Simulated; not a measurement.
# 1T-HfS2 bilayer (AB) in a perpendicular field, part 3 of 3

What dipole does a perpendicular field induce in the 1T-HfS2 bilayer (AB), and does the gap follow? A positive field points along +c.

Plane-wave DFT, PBE-D3(BJ), built-in PAW.

So far, gap along the path (eV): step 3 (atoms held, field 0, start network) 1.04; step 6 (field 0.1 V/Å) 0.999; step 7 (field -0.1 V/Å) 0.999; step 8 (field 0.2 V/Å) 0.912; step 9 (field -0.2 V/Å) 0.912.

## (10) Atoms held, field 0.3 V/Å

Input file input.yaml:

```yaml
crystal:
  lattice:
    - [3.6140413186, 0.0, 0.0]
    - [-1.8070206593, 3.1298515922, 0.0]
    - [0.0, 0.0, 26.8464060463]
  atoms:
    - { symbol: S, position: [0.6666666667, 0.3333333333, 0.3352404037] }
    - { symbol: Hf, position: [0.0, 0.0, 0.3895014103] }
    - { symbol: S, position: [0.3333333333, 0.6666666667, 0.4436346919] }
    - { symbol: S, position: [0.0, 0.0, 0.5563653081] }
    - { symbol: Hf, position: [0.3333333333, 0.6666666667, 0.6104985897] }
    - { symbol: S, position: [0.6666666667, 0.3333333333, 0.6647595963] }
kpoints:
  mp_grid: { grid: [18, 18, 1] }
  band_path:
    path: [[0, 0, 0], [0.5, 0, 0], [0.33333333, 0.33333333, 0], [0, 0, 0]]
    npoints: 16
hamiltonian:
  xc: pbe
  dispersion: d3bj
scf:
  occupations: { method: fermi_dirac, width: 0.02585 }
  convergence: { dr2_threshold: 1.0e-10 }
efield:
  axis: 3
  dipole_correction: true
  ramp_position: 0.9508
  ramp_width: 0.0985
  amplitude: 0.3
output:
  write_potential: true
  write_density: true
  volumetric_format: npy
```

Command:

```console
> dft run input.yaml --threads 4 --pin off --max-ram 8192MiB --backend cpu --events-out ev --progress --plain --runs-dir out
```

Numbers of over 12 decimals in the logs are rounded to 6 here.

What it wrote:

```text
[...]
Crystal: 6 atoms, lattice volume = 303.671 Å³
Basis set: ecut = 420 eV, 5849 PW (Γ)
Bands: 46, of which v1, the nominal top of the filled ones, is band 38 counted from 1 (37 counted from 0)
Symmetry: 6 space group operations
k-points: 37 of 324 (time reversal used)
[...]
k-point 0: bands = [... 34 lower, 0.2114, 0.2114, 0.5721, 0.5721, 2.2821, 2.2821, 2.6335, 2.6335, ... 4 higher]
  k-point 1: bands = [... 34 lower, 0.0773, 0.1131, 0.3276, 0.4745, 2.3086, 2.4030, 2.6605, 2.7552, ... 4 higher]
  k-point 2: bands = [... 34 lower, -0.2566, -0.1173, 0.1779, 0.2453, 2.2716, 2.6282, 2.6986, 3.0521, ... 4 higher]
  k-point 36: bands = [... 34 lower, -1.7208, -1.2900, -1.1943, -1.1122, 3.0493, 3.3858, 3.8079, 3.8620, ... 4 higher]
[key lines of the parts left out:]
SCF converged after 16 iterations
Free energy (F): -35062.035492 eV
Fermi energy:    0.964948 eV
Dipole field:    D = 0.106039 V/Å  (p = 0.177954 e·Å, saw-weighted, corrected)
```

Run time: 51 s. Hardware: 4 threads of Arm Neoverse N1, shared host; peak memory 0.92 GiB.

The dipole is 0.178 e·Å, and the gap 0.811 eV.

## (11) Atoms held, field -0.3 V/Å

input.yaml, as its differences from that of step 10:

```diff
@@ -28,3 +28,3 @@
   ramp_width: 0.0985
-  amplitude: 0.3
+  amplitude: -0.3
 output:
```

What it wrote:

```text
[...]
Crystal: 6 atoms, lattice volume = 303.671 Å³
Basis set: ecut = 420 eV, 5849 PW (Γ)
Bands: 46, of which v1, the nominal top of the filled ones, is band 38 counted from 1 (37 counted from 0)
Symmetry: 6 space group operations
k-points: 37 of 324 (time reversal used)
[...]
k-point 0: bands = [... 34 lower, 0.2120, 0.2120, 0.5726, 0.5726, 2.2826, 2.2826, 2.6340, 2.6340, ... 4 higher]
  k-point 1: bands = [... 34 lower, 0.0778, 0.1137, 0.3281, 0.4750, 2.3091, 2.4035, 2.6610, 2.7557, ... 4 higher]
  k-point 2: bands = [... 34 lower, -0.2561, -0.1168, 0.1784, 0.2458, 2.2721, 2.6287, 2.6991, 3.0526, ... 4 higher]
  k-point 36: bands = [... 34 lower, -1.7203, -1.2895, -1.1938, -1.1117, 3.0498, 3.3863, 3.8084, 3.8625, ... 4 higher]
[key lines of the parts left out:]
SCF converged after 16 iterations
Free energy (F): -35062.035493 eV
Fermi energy:    0.965469 eV
Dipole field:    D = -0.106040 V/Å  (p = -0.177955 e·Å, saw-weighted, corrected)
```

Elapsed: 51 s, on 4 threads; peak memory 0.91 GiB.

The dipole is -0.178 e·Å, and the gap 0.811 eV.

## (12) Atoms held, field 0.4 V/Å

input.yaml, as its differences from that of step 11:

```diff
@@ -26,5 +26,5 @@
   dipole_correction: true
-  ramp_position: 0.9508
-  ramp_width: 0.0985
-  amplitude: -0.3
+  ramp_position: 0.9162
+  ramp_width: 0.1676
+  amplitude: 0.4
 output:
```

What it wrote:

```text
[...]
Crystal: 6 atoms, lattice volume = 303.671 Å³
Basis set: ecut = 420 eV, 5849 PW (Γ)
Bands: 46, of which v1, the nominal top of the filled ones, is band 38 counted from 1 (37 counted from 0)
Symmetry: 6 space group operations
k-points: 37 of 324 (time reversal used)
[...]
k-point 0: bands = [... 34 lower, 0.1522, 0.1522, 0.6276, 0.6276, 2.2226, 2.2226, 2.6896, 2.6896, ... 4 higher]
  k-point 1: bands = [... 34 lower, 0.0540, 0.0926, 0.3825, 0.5300, 2.2491, 2.3436, 2.7163, 2.8112, ... 4 higher]
  k-point 2: bands = [... 34 lower, -0.2038, -0.1762, 0.2057, 0.3006, 2.2126, 2.6392, 2.6833, 3.1080, ... 4 higher]
  k-point 36: bands = [... 34 lower, -1.7934, -1.2209, -1.1802, -1.0751, 2.9906, 3.4344, 3.7510, 3.8105, ... 4 higher]
[key lines of the parts left out:]
SCF converged after 16 iterations
Free energy (F): -35062.056259 eV
Fermi energy:    0.967450 eV
Dipole field:    D = 0.141463 V/Å  (p = 0.237402 e·Å, saw-weighted, corrected)
```

The job ended after 53 s (4 threads; peak memory 0.92 GiB).

The dipole is 0.237 e·Å, and the gap 0.705 eV.

## (13) Atoms held, field -0.4 V/Å

input.yaml, as its differences from that of step 12:

```diff
@@ -28,3 +28,3 @@
   ramp_width: 0.1676
-  amplitude: 0.4
+  amplitude: -0.4
 output:
```

What it wrote:

```text
[...]
Crystal: 6 atoms, lattice volume = 303.671 Å³
Basis set: ecut = 420 eV, 5849 PW (Γ)
Bands: 46, of which v1, the nominal top of the filled ones, is band 38 counted from 1 (37 counted from 0)
Symmetry: 6 space group operations
k-points: 37 of 324 (time reversal used)
[...]
k-point 0: bands = [... 34 lower, 0.1522, 0.1522, 0.6276, 0.6276, 2.2226, 2.2226, 2.6896, 2.6896, ... 4 higher]
  k-point 1: bands = [... 34 lower, 0.0540, 0.0926, 0.3825, 0.5300, 2.2491, 2.3436, 2.7163, 2.8112, ... 4 higher]
  k-point 2: bands = [... 34 lower, -0.2038, -0.1762, 0.2057, 0.3007, 2.2126, 2.6392, 2.6833, 3.1080, ... 4 higher]
  k-point 36: bands = [... 34 lower, -1.7934, -1.2209, -1.1802, -1.0751, 2.9906, 3.4344, 3.7510, 3.8105, ... 4 higher]
[key lines of the parts left out:]
SCF converged after 16 iterations
Free energy (F): -35062.056259 eV
Fermi energy:    0.967452 eV
Dipole field:    D = -0.141463 V/Å  (p = -0.237403 e·Å, saw-weighted, corrected)
```

Wall time 53 s (4 threads); peak memory 0.92 GiB; 3.4 min of CPU time.

The dipole is -0.237 e·Å, and the gap 0.705 eV.

## (14) Response, atoms held

This step: plane-wave DFT, PBE-D3(BJ), built-in PAW; response to a field along the normal, atoms held.

The dipoles give the slope, and the difference of two potentials shows where the field is screened.

Numbers from this step:

| Property | Result |
| --- | --- |
| equivalent conductor thickness p/(ε₀AE) | 9.484 Å |
| distance between the outer atoms | 8.846 Å |

The dipole of the cell by applied field:

```csv
applied field (V/Å),dipole of the cell (e·Å)
-0.400,-0.237
-0.300,-0.178
-0.200,-0.119
-0.100,-0.0593
-0.050,-0.0296
0.000,1.1e-6
0.050,0.0296
0.100,0.0593
0.200,0.119
0.300,0.178
0.400,0.237
```

Local field over the applied field, running mean. From the potentials at -0.05 and 0.05 V/Å; running mean over 2.8 Å. Table of local field over applied field by z:

z (Å), local field over applied field and a bar:
```
      4.5      0.999 ##############################
      5.0      0.997 ##############################
      5.5      0.991 ##############################
      6.0      0.972 #############################
      6.5      0.924 ############################
      7.0      0.823 ########################
      7.5      0.676 ####################
      8.0      0.514 ##############
      8.5      0.353 #########
      9.0      0.217 #####
      9.5      0.121 ##
     10.0      0.075 
     10.5      0.064 
     11.0      0.076 
     11.5      0.123 ##
     12.0      0.200 ####
     12.5      0.283 #######
     13.0      0.335 #########
     13.5      0.346 #########
     14.0      0.324 ########
     14.5      0.259 ######
     15.0      0.175 ####
     15.5      0.104 #
     16.0      0.069 
     16.5      0.065 
     17.0      0.084 #
     17.5      0.146 ###
     18.0      0.255 ######
     18.5      0.401 ###########
     19.0      0.564 ################
     19.5      0.724 #####################
     20.0      0.860 ##########################
     20.5      0.943 ############################
     21.0      0.980 #############################
     21.5      0.994 ##############################
     22.0      0.998 ##############################
     22.5      0.999 ##############################
```

Electrons, planar mean, per unit field. The induced electron density by z:

```csv
z (Å),induced electron density (e/Å³ per V/Å)
4.5,2.5e-6
5.0,8.8e-6
5.5,3.0e-5
6.0,9.7e-5
6.5,3.0e-4
7.0,8.5e-4
7.5,0.00211
8.0,0.00366
8.5,0.00267
9.0,6.2e-4
9.5,2.6e-4
10.0,-6.1e-4
10.5,6.6e-5
11.0,5.5e-4
11.5,-3.1e-4
12.0,-7.2e-4
12.5,-0.00267
13.0,-0.00219
13.5,4.3e-4
14.0,0.00272
14.5,0.00210
15.0,5.0e-4
15.5,4.7e-5
16.0,-5.1e-4
16.5,1.4e-4
17.0,5.2e-4
17.5,-5.0e-4
18.0,-9.2e-4
18.5,-0.00339
19.0,-0.00329
19.5,-0.00163
20.0,-6.2e-4
20.5,-2.1e-4
21.0,-6.8e-5
21.5,-2.0e-5
22.0,-6.0e-6
22.5,-1.7e-6
```

The smaller of the gaps on the path and on the k-mesh, counted as 0 under 0.03 eV. Table of gap by applied field:

| applied field (V/Å) | gap (eV) |
| --- | --- |
| -0.400 | 0.705 |
| -0.300 | 0.811 |
| -0.200 | 0.912 |
| -0.100 | 0.999 |
| -0.050 | 1.03 |
| 0.000 | 1.04 |
| 0.050 | 1.03 |
| 0.100 | 0.999 |
| 0.200 | 0.912 |
| 0.300 | 0.811 |
| 0.400 | 0.705 |

By hand: between -0.05 and 0.05 V/Å the dipole changes by 0.05927 e·Å, a slope of 0.5927 e·Å²/V. A perfect conductor of thickness t has p = ε₀AEt, so t = 180.95 × 0.5927 / 11.311 = 9.48 Å (e/ε₀ = 180.95 V·Å, A in Å²).

The induced dipole is that of a conductor 9.48 Å thick.

## (15) Summary of results

| Quantity | Value |
| --- | --- |
| gap without field | 1.04 eV |
| ionisation energy, upper face | 6.31 eV |
| electron affinity, upper face | 5.27 eV |
| equivalent conductor thickness, atoms held | 9.48 Å |

**Reading.** The induced dipole equals that of a perfect conductor 9.48 Å thick, while the outer atoms lie 8.85 Å apart; an out-of-plane ε follows only once a thickness t is chosen, by 1 − 1/ε = 9.48 Å / t. The gap goes from 1.04 eV to 0.71 eV at -0.4 V/Å. With the field reversed the gap is 0.71 eV at 0.4 V/Å. Semilocal functionals give gaps that are too small, and excitons are not included. Spin-orbit coupling is left out, which matters for the bands of elements this heavy.

[Logs are printed without paths, hosts, clocks, repeated set-up lines and the standing remarks that a program may print on its own settings, such as how far it seeks lower states.]

[Hosts, paths, dates, database ids (printed as entryN), source tags and the programs' standing remarks are cut or masked in the printed files.]

[Maps of the electrostatic potential energy from the program leave out the sawtooth potential of an applied field or a dipole correction, so their vacuum need not be flat; planar profiles and work functions include it.]
